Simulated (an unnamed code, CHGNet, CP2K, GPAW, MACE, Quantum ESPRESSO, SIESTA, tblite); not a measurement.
# GPAW on twisted 2H-MoSe2/1T-TaS2 bilayer, 21.79° (42 atoms): settings against a plane-wave reference

Aim: run twisted 2H-MoSe2/1T-TaS2 bilayer, 21.79° (42 atoms) in GPAW and see how near its forces come to a plane-wave reference.

Program: GPAW 26.7.0. Level of theory: the method is named at each step. Results are calculated unless marked as measured.

## Step 1: The starting structure

The cell holds 42 atoms: 7 Mo, 14 Se, 7 Ta and 14 S. Cell: a = 8.797 Å, b = 8.797 Å, c = 21.570 Å, α = 90.0°, β = 90.0°, γ = 120.0°. 2H-MoSe2 (a = 3.29 Å) under 1T-TaS2 (a = 3.36 Å), bilayer, commensurate cell of 7 unit cells a layer, twist 21.79 deg, both strained to the mean lattice constant; facing planes 3.17 Å apart; 12 Å of vacuum; layers as built, displaced by a Gaussian of 0.01 Å. Then every atom was moved at random, 0.03 Å r.m.s. a Cartesian component. Regions: layer 1, 21 atoms (7 Mo and 14 Se); layer 2, 21 atoms (7 Ta and 14 S). Vacuum lies along c.

The yardstick, on the same geometry:

- method: Kohn-Sham DFT, PBE, PAW, plane waves (unnamed code); cutoff 420 eV, Γ point, fermi-dirac smearing of 0.05 eV; PAW set soft_2
- r.m.s. force component: 0.4461 eV/Å
- longest force: 1.448 eV/Å
- SCF cycles: 26
- time: 13 s on 8 threads of Arm Neoverse V2, shared host
- CPU time: 93 s

## Step 2: PBE, LCAO dzp, h 0.2 Å

Method: Kohn-Sham DFT, PBE, PAW, atomic orbitals (dzp).

run.py

```python
import numpy as np
from ase.io import read
from gpaw import GPAW, FermiDirac

atoms = read("structure.xyz")
atoms.calc = GPAW(
    mode="lcao",
    basis="dzp",
    h=0.2,
    xc="PBE",
    kpts={"size": (1, 1, 1), "gamma": True},
    occupations=FermiDirac(0.05),
    maxiter=200,
    symmetry={"point_group": False},
    txt="gpaw.txt",
)
energy = atoms.get_potential_energy(force_consistent=True)
forces = atoms.get_forces()
print(f"energy {energy:.6f} eV")
print("forces (eV/A)")
for i, (a, f) in enumerate(zip(atoms, forces)):
    print(f"{i:4d} {a.symbol:2s} {f[0]:10.5f} {f[1]:10.5f} {f[2]:10.5f}")
print(f"Fermi level {atoms.calc.get_fermi_level():.4f} eV")
for k in range(len(atoms.calc.get_ibz_k_points())):
    for s in range(atoms.calc.get_number_of_spins()):
        e = atoms.calc.get_eigenvalues(kpt=k, spin=s)
        n = np.searchsorted(e, atoms.calc.get_fermi_level())
        print(f"k {k} spin {s} levels about the Fermi level:", np.round(e[max(n - 6, 0):n], 4).tolist(), "|", np.round(e[n:n + 6], 4).tolist())
```

structure.xyz

```xyz
42
Lattice="8.79710 0.00000 0.00000 -4.39855 7.61851 0.00000 0.00000 0.00000 21.57000" Properties=species:S:1:pos:R:3 pbc="T T T"
Mo 0.63449 1.78144 7.67590
Se 1.88451 0.43288 9.32061
Se 1.94200 0.40523 6.00509
Mo 0.02973 5.03233 7.69747
Se 1.25878 3.68142 9.32989
Se 1.24083 3.63631 6.02709
Mo 3.77602 0.73541 7.70071
Se 0.64175 6.87052 9.36246
Se 0.62886 6.88355 6.04672
Mo 3.20887 4.00558 7.66080
Se 4.44654 2.51723 9.34110
Se 4.42965 2.53445 6.01350
Mo 2.47528 7.28947 7.69510
Se 3.73556 5.87380 9.42264
Se 3.76903 5.87143 5.99797
Mo 6.25447 2.95492 7.69337
Se 7.52513 1.45163 9.32665
Se 7.47278 1.43670 6.03054
Mo -3.10912 6.19621 7.65713
Se -1.85979 4.72165 9.32277
Se -1.88086 4.70390 6.03982
Ta -1.91847 5.41082 14.06062
S -0.62657 6.84592 15.58713
S 0.01399 5.05869 12.50866
Ta 4.38615 7.58484 14.02611
S 1.32801 1.43335 15.60137
S -2.53022 7.28391 12.51729
Ta 0.65349 3.25699 14.05221
S 1.92054 4.76286 15.56750
S 2.50986 2.91096 12.54921
Ta 1.25834 6.51596 14.05738
S 6.85857 0.37453 15.57634
S 3.12126 6.17137 12.53735
Ta 3.14312 1.08975 14.07744
S 4.39059 2.54344 15.56038
S 5.03854 0.69725 12.56517
Ta 3.74906 4.37790 14.09405
S 4.99354 5.83921 15.56383
S 5.63182 4.07773 12.47738
Ta 6.28817 2.19703 14.03409
S -1.27800 3.64630 15.55434
S -0.61496 1.82852 12.53519
```

On the command line:

```
OMP_NUM_THREADS=1 python run.py > output.txt
```

Numbers of over 12 decimals in the logs are rounded to 6 here.

Output:

```text
energy -272.516925 eV
forces (eV/A)
   0 Mo   -0.42313    1.15573   -0.40216
   1 Se    0.15098   -0.72904    0.69883
   2 Se   -0.28960   -0.29917   -0.50487
   3 Mo   -0.77620    1.19613   -0.55085
   4 Se    0.71402   -0.94982    0.45038
   5 Se    0.58236   -0.41798   -0.44083
   6 Mo    0.34139   -0.04900   -0.27890
   7 Se   -0.33414    0.04989    0.35038
   8 Se   -0.20723   -0.11228   -0.53864
   9 Mo   -0.85602    0.30230    0.59077
  10 Se   -0.55124    0.44808    0.66769
  11 Se   -0.24587    0.05343   -0.50482
  12 Mo    0.61518   -0.79312    0.03352
  13 Se    0.61437   -0.40044   -0.95612
  14 Se    0.10956   -0.22525    0.06957
  15 Mo    0.73587   -1.10286   -0.19719
  16 Se    0.01699    0.38723    0.38712
  17 Se    0.46230    0.44751   -0.36616
  18 Mo   -0.49870    0.27559    0.70453
  19 Se   -0.25028    0.38394    0.75751
  20 Se    0.19513    0.35595   -0.80029
  21 Ta   -0.35858   -0.87823   -0.28814
  22 S     0.02174    0.38026    0.61002
  23 S    -0.44222    0.29832   -0.37862
[...]
34 S     0.12239   -0.02500    0.88956
  35 S    -0.13217    0.31122   -0.78276
  36 Ta   -0.13512    0.17940   -0.73837
  37 S     0.55593    0.15878    1.23107
  38 S     0.11027   -0.36258   -0.48000
  39 Ta    0.23155    0.28254   -0.39300
  40 S     0.05279   -0.16730    1.29916
  41 S    -0.01876    0.21024   -0.60761
Fermi level 2.6391 eV
k 0 spin 0 levels about the Fermi level: [1.9341, 1.9794, 1.9837, 2.5814, 2.5958, 2.626] | [2.6506, 2.6622, 2.6908, 2.6999, 2.7257, 3.1645]
```

gpaw.txt:

```text
Input parameters:
  mode=LCAO(),
  basis={'default': 'dzp'},
  h=0.2,
  kpts=MonkhorstPack(size=(1, 1, 1), gamma=True),
  maxiter=200,
  occupations=Occupations(name='fermi-dirac', width=0.05, fixmagmom=False),
  symmetry=Symmetry(point_group=False),
  xc=XC(name='PBE')
Unit cell  # Å
| periodic |         x |        y |         z |   lengths |     angles |
|----------|-----------|----------|-----------|-----------|------------|
|      yes |  8.797100 | 0.000000 |  0.000000 |  8.797100 |  90.000000 |
|      yes | -4.398550 | 7.618510 |  0.000000 |  8.797098 |  90.000000 |
|      yes |  0.000000 | 0.000000 | 21.570000 | 21.570000 | 120.000007 |
Number of symmetries: 1
Symmetry operations  # r_c * U_cc + t_c -> r_c
|   | kind |            matrix            |
|---|------|------------------------------|
| 0 |  E   |  1, 0, 0,  0, 1, 0,  0, 0, 1 |
BZ-sampling:
  Number of BZ points: 1
  Number of IBZ points: 1
  Monkhorst-Pack size: [1, 1, 1]
  Monkhorst-Pack shift: [0, 0, 0]
[... lines left out ...]
  Fermi-Dirac:
[... lines left out ...]
xc functional:
  name: PBE with 2 nearest neighbor stencil
interpolation: tri-quintic # 5. degree polynomial
convergence criteria:
- Maximum [total energy] change in last 3 cyles: 0.0005 eV / valence electron
- Maximum integral of absolute [dens]ity change: 0.0001 electrons / valence electron
- Maximum integral of absolute [eigenst]ate change: 4e-08 eV^2 / valence electron
maximum number of iterations: 200
SCF iterations
|iter     |      energy | eigst |  dens |
|---------|-------------|-------|-------|
|iter:   1| -279.971359 |      c|       |
|iter:   2| -277.712856 |      c| -1.17 |
|iter:   3| -273.397744 |      c| -1.22 |
|iter:   4| -275.485373 |      c| -1.49 |
|iter:   5| -272.752382 |      c| -1.55 |
|iter:   6| -272.375401 |      c| -1.81 |
|iter:   7| -272.340297 |      c| -2.00 |
|iter:   8| -272.384585c|      c| -2.15 |
|iter:   9| -272.314576c|      c| -2.20 |
|iter:  10| -272.282192c|      c| -2.48 |
[...]
|iter:  14| -272.280414c|      c| -3.35 |
|iter:  15| -272.280171c|      c| -3.42 |
|iter:  16| -272.280271c|      c| -4.10c|
Converged in 16 steps
Energy contributions relative to reference atoms: (reference = -4817601.726621)
Energy contributions:
  Kinetic:         394.109249
  Coulomb:        -421.475770
  Zero:              3.138167
  External:          0.000000
  Xc:             -247.815264
  Entropy:          -0.473309
  Spinorbit:         0.000000
  ----------------------------
  Free energy:    -272.516925
  Extrapolated:   -272.280271
dipole moment: (28.705935, 20.922885, -0.183459)  # |e|*Ang
Fermi level: 2.639
Eigenvalues  # (at kpt = [0.000, 0.000, 0.000])
| band index |      eig [eV] | occ [0-2] |
|------------|---------------|-----------|
|          0 |       -66.158 |     2.000 |
|        ... |               |           |
|        170 |         1.531 |     2.000 |
|        171 |         1.581 |     2.000 |
[...]
|        185 |         3.738 |     0.000 |
|        ... |               |           |
|        218 |         5.912 |     0.000 |
Gap: 0.025 eV
Transition (v -> c):
  (s=0, k=0, n=177, [0.00, 0.00, 0.00]) -> (s=0, k=0, n=178, [0.00, 0.00, 0.00])
No difference between direct/indirect transitions
```

Banners, paths, timers and routine set-up lines are dropped from the logs unmarked, and long logs keep their key lines alone; longer cuts are marked.

Against the reference:

- r.m.s. force component: 0.5216 eV/Å
- r.m.s. difference of force components: 138 meV/Å
- longest difference of force vectors: 367.1 meV/Å
- force difference over r.m.s. force: 30.93 %
- slope of forces against the reference's: 1.136
- correlation of force components: 0.9714

This run lies far from the reference in forces at the same functional. Basis and potentials both differ; the latter hold 357 valence electrons against the reference's 497.

Length of the force difference by element (eV/Å):

| element | atoms | mean | most |
| --- | --- | --- | --- |
| Mo | 7 | 0.075 | 0.095 |
| S | 14 | 0.26 | 0.32 |
| Se | 14 | 0.31 | 0.37 |
| Ta | 7 | 0.066 | 0.093 |

A closer look about Se5, picked at random: 11 atoms, nearest first, numbered in the order of the input, with positions taken from that point.

| atom | x | y | z | distance (Å) | bonds | Fx | Fy | Fz (eV/Å) |
| --- | --- | --- | --- | --- | --- | --- | --- | --- |
| Se5 | 0.00 | 0.00 | 0.00 | 0.00 | 3 | 0.71 | -0.95 | 0.45 |
| Mo4 | -1.23 | 1.35 | -1.63 | 2.45 | 6 | -0.78 | 1.20 | -0.55 |
| Mo10 | 1.95 | 0.32 | -1.67 | 2.59 | 6 | -0.86 | 0.30 | 0.59 |
| Mo1 | -0.62 | -1.90 | -1.65 | 2.60 | 6 | -0.42 | 1.16 | -0.40 |
| Se8 | -0.62 | 3.19 | 0.03 | 3.25 | 3 | -0.33 | 0.05 | 0.35 |
| Se20 | -3.12 | 1.04 | -0.01 | 3.29 | 3 | -0.25 | 0.38 | 0.76 |
| Se6 | -0.02 | -0.05 | -3.30 | 3.30 | 3 | 0.58 | -0.42 | -0.44 |
| Se2 | 0.63 | -3.25 | -0.01 | 3.31 | 3 | 0.15 | -0.73 | 0.70 |
| Se14 | 2.48 | 2.19 | 0.09 | 3.31 | 3 | 0.61 | -0.40 | -0.96 |
| Se17 | -2.53 | -2.23 | 0.00 | 3.37 | 3 | 0.02 | 0.39 | 0.39 |
| Se11 | 3.19 | -1.16 | 0.01 | 3.39 | 3 | -0.55 | 0.45 | 0.67 |

Atoms are counted from 1 here, from 0 in the log.

Forces lie 31 % from the reference's.

## Step 3: PBE, plane waves 450 eV

Method: Kohn-Sham DFT, PBE, PAW, plane waves.

run.py: that of step 2 with these lines changed.

```diff
@@ -2,3 +2,4 @@
 from ase.io import read
-from gpaw import GPAW, FermiDirac
+from gpaw import GPAW, FermiDirac, PW
+from ase.parallel import parprint as print
 
@@ -6,5 +7,3 @@
 atoms.calc = GPAW(
-    mode="lcao",
-    basis="dzp",
-    h=0.2,
+    mode=PW(450),
     xc="PBE",
@@ -14,2 +13,3 @@
     symmetry={"point_group": False},
+    nbands=295,
     txt="gpaw.txt",
```

structure.xyz is that of step 2.

On the command line:

```
OMP_NUM_THREADS=1 mpirun -np 2 gpaw python run.py > output.txt
```

Output:

```text
energy -286.490807 eV
forces (eV/A)
   0 Mo   -0.36935    1.08889   -0.36364
   1 Se    0.11473   -0.68121    0.34599
   2 Se   -0.28490   -0.29399   -0.17279
   3 Mo   -0.75978    1.12211   -0.50457
   4 Se    0.68055   -0.88909    0.12704
   5 Se    0.59127   -0.37710   -0.14844
   6 Mo    0.31369   -0.03424   -0.27148
   7 Se   -0.32893    0.06898    0.01970
   8 Se   -0.19405   -0.09681   -0.24215
   9 Mo   -0.79851    0.26819    0.56391
  10 Se   -0.53786    0.45524    0.33459
  11 Se   -0.24809    0.08569   -0.20013
  12 Mo    0.57786   -0.73183    0.03935
  13 Se    0.58070   -0.39999   -1.21096
  14 Se    0.07563   -0.20444    0.31006
  15 Mo    0.67302   -1.04658   -0.18572
  16 Se    0.02200    0.34004    0.09813
  17 Se    0.40955    0.40681   -0.10623
  18 Mo   -0.43215    0.27536    0.67085
  19 Se   -0.23612    0.33272    0.39632
  20 Se    0.17497    0.31843   -0.49459
  21 Ta   -0.40730   -0.84360   -0.28097
  22 S     0.04503    0.37861    0.45486
  23 S    -0.38278    0.27833   -0.18107
[...]
34 S     0.11334   -0.03538    0.69191
  35 S    -0.13670    0.31337   -0.53651
  36 Ta   -0.17097    0.22501   -0.75425
  37 S     0.53373    0.15543    0.95928
  38 S     0.10955   -0.37582   -0.27671
  39 Ta    0.24125    0.30957   -0.35987
  40 S     0.05032   -0.17086    1.05479
  41 S    -0.02277    0.19318   -0.38916
Fermi level 2.6115 eV
k 0 spin 0 levels about the Fermi level: [1.8863, 1.8957, 1.9087, 2.5458, 2.5647, 2.5952] | [2.6184, 2.6362, 2.6586, 2.6883, 2.7151, 3.1056]
```

gpaw.txt:

```text
Input parameters:
  mode=PW(ecut=450.000000),
  kpts=MonkhorstPack(size=(1, 1, 1), gamma=True),
  maxiter=200,
  nbands=295,
  occupations=Occupations(name='fermi-dirac', width=0.05, fixmagmom=False),
  symmetry=Symmetry(point_group=False),
  xc=XC(name='PBE')
Diagonalizing LCAO Hamiltonian
Converting LCAO to pw mode
Unit cell  # Å
[... lines left out ...]
  Converge bands: occupied
[... lines left out ...]
  Fermi-Dirac:
[... lines left out ...]
convergence criteria:
- Maximum [total energy] change in last 3 cyles: 0.0005 eV / valence electron
[... lines left out ...]
Converged in 19 steps
[... lines left out ...]
  Kinetic:         221.995719
  Coulomb:        -261.602869
  Zero:             -3.483913
  External:          0.000000
  Xc:             -242.944063
  Entropy:          -0.455682
  Spinorbit:         0.000000
  ----------------------------
  Free energy:    -286.490807
  Extrapolated:   -286.262966
dipole moment: (28.651641, 20.987680, -0.197772)  # |e|*Ang
Fermi level: 2.611
Eigenvalues  # (at kpt = [0.000, 0.000, 0.000])
| band index |      eig [eV] | occ [0-2] |
|------------|---------------|-----------|
|          0 |       -66.175 |     2.000 |
|        ... |               |           |
|        170 |         1.513 |     2.000 |
|        171 |         1.562 |     2.000 |
[...]
|        185 |         3.693 |     0.000 |
|        ... |               |           |
|        294 |        11.785 |     0.000 |
Gap: 0.023 eV
Transition (v -> c):
  (s=0, k=0, n=177, [0.00, 0.00, 0.00]) -> (s=0, k=0, n=178, [0.00, 0.00, 0.00])
No difference between direct/indirect transitions
```

Numbers from this run, and their distance from the reference:

```yaml
r_m_s_force_component: 0.4526 eV/Å
r_m_s_difference_of_force_components: 14.77 meV/Å
longest_difference_of_force_vectors: 51.59 meV/Å
force_difference_over_r_m_s_force: 3.311 %
slope_of_forces_against_the_reference_s: 1.014
correlation_of_force_components: 0.9996
```

Against the first run (31 %), the force difference from the reference is 3.3 %.

The difference per atom is largest on S (0.042 eV/Å on average, against 0.016 on Ta).

## Step 4: PBE, LCAO szp(dzp), h 0.2 Å

Method: Kohn-Sham DFT, PBE, PAW, atomic orbitals (szp(dzp)).

run.py: that of step 3 with these lines changed.

```diff
@@ -2,4 +2,3 @@
 from ase.io import read
-from gpaw import GPAW, FermiDirac, PW
-from ase.parallel import parprint as print
+from gpaw import GPAW, FermiDirac
 
@@ -7,3 +6,5 @@
 atoms.calc = GPAW(
-    mode=PW(450),
+    mode="lcao",
+    basis="szp(dzp)",
+    h=0.2,
     xc="PBE",
@@ -13,3 +14,2 @@
     symmetry={"point_group": False},
-    nbands=295,
     txt="gpaw.txt",
```

structure.xyz is that of step 3.

On the command line:

```
OMP_NUM_THREADS=1 python run.py > output.txt
```

Output:

```text
energy -265.754610 eV
forces (eV/A)
   0 Mo   -0.44336    1.19463   -0.39258
   1 Se    0.15554   -0.76639    0.94779
   2 Se   -0.29675   -0.30532   -0.70302
   3 Mo   -0.79824    1.24437   -0.53608
   4 Se    0.75358   -1.00356    0.66163
   5 Se    0.60182   -0.43911   -0.62126
   6 Mo    0.37381   -0.05762   -0.25542
   7 Se   -0.36459    0.05330    0.53990
   8 Se   -0.22571   -0.12805   -0.71085
   9 Mo   -0.86398    0.32884    0.64880
  10 Se   -0.57091    0.46699    0.90762
  11 Se   -0.24582    0.04964   -0.68869
[...]
37 S     0.56100    0.11623    1.26596
  38 S     0.05186   -0.42810   -0.54843
  39 Ta    0.21545    0.35357   -0.42971
  40 S     0.05995   -0.22103    1.32054
  41 S    -0.02669    0.16448   -0.66414
Fermi level 2.6164 eV
k 0 spin 0 levels about the Fermi level: [1.9234, 1.9304, 1.9464, 2.5699, 2.5749, 2.6004] | [2.6224, 2.6378, 2.6682, 2.6826, 2.6957, 3.2095]
```

gpaw.txt:

```text
Input parameters:
  mode=LCAO(),
  basis={'default': 'szp(dzp)'},
  h=0.2,
  kpts=MonkhorstPack(size=(1, 1, 1), gamma=True),
  maxiter=200,
  occupations=Occupations(name='fermi-dirac', width=0.05, fixmagmom=False),
  symmetry=Symmetry(point_group=False),
  xc=XC(name='PBE')
[... lines left out ...]
  Fermi-Dirac:
[... lines left out ...]
convergence criteria:
- Maximum [total energy] change in last 3 cyles: 0.0005 eV / valence electron
[... lines left out ...]
Converged in 17 steps
[... lines left out ...]
  Free energy:    -265.754610
[... lines left out ...]
Fermi level: 2.616
[... lines left out ...]
|          0 |       -66.271 |     2.000 |
|        ... |               |           |
|        170 |         1.458 |     2.000 |
|        171 |         1.509 |     2.000 |
[...]
|        185 |         3.753 |     0.000 |
|        ... |               |           |
|        218 |         5.928 |     0.000 |
Gap: 0.022 eV
Transition (v -> c):
  (s=0, k=0, n=177, [0.00, 0.00, 0.00]) -> (s=0, k=0, n=178, [0.00, 0.00, 0.00])
No difference between direct/indirect transitions
```

Hardware: 1 thread.

Numbers from this run, and their distance from the reference:

| Property | Result |
| --- | --- |
| r.m.s. force component | 0.5595 eV/Å |
| r.m.s. difference of force components | 201.6 meV/Å |
| longest difference of force vectors | 614.2 meV/Å |
| force difference over r.m.s. force | 45.2 % |
| slope of forces against the reference's | 1.184 |
| correlation of force components | 0.9443 |

This is a coarse setting, run to see what it loses.

Against the first run (31 %), the force difference from the reference is 45 %, with 476 basis functions against 770: the smaller basis costs accuracy.

(Part 1 of 2 ends here.)

[Also dropped from logs without a mark: logging warnings of Python, and SIESTA's first energy breakdown and zero terms.]

[Logs are printed without paths, hosts, clocks, repeated set-up lines and the standing remarks that a program may print on its own settings, such as how far it seeks lower states.]

[Hosts, paths, dates, database ids (printed as entryN), source tags and the programs' standing remarks are cut or masked in the printed files.]

[This study's Quantum ESPRESSO runs used version 7.5.]
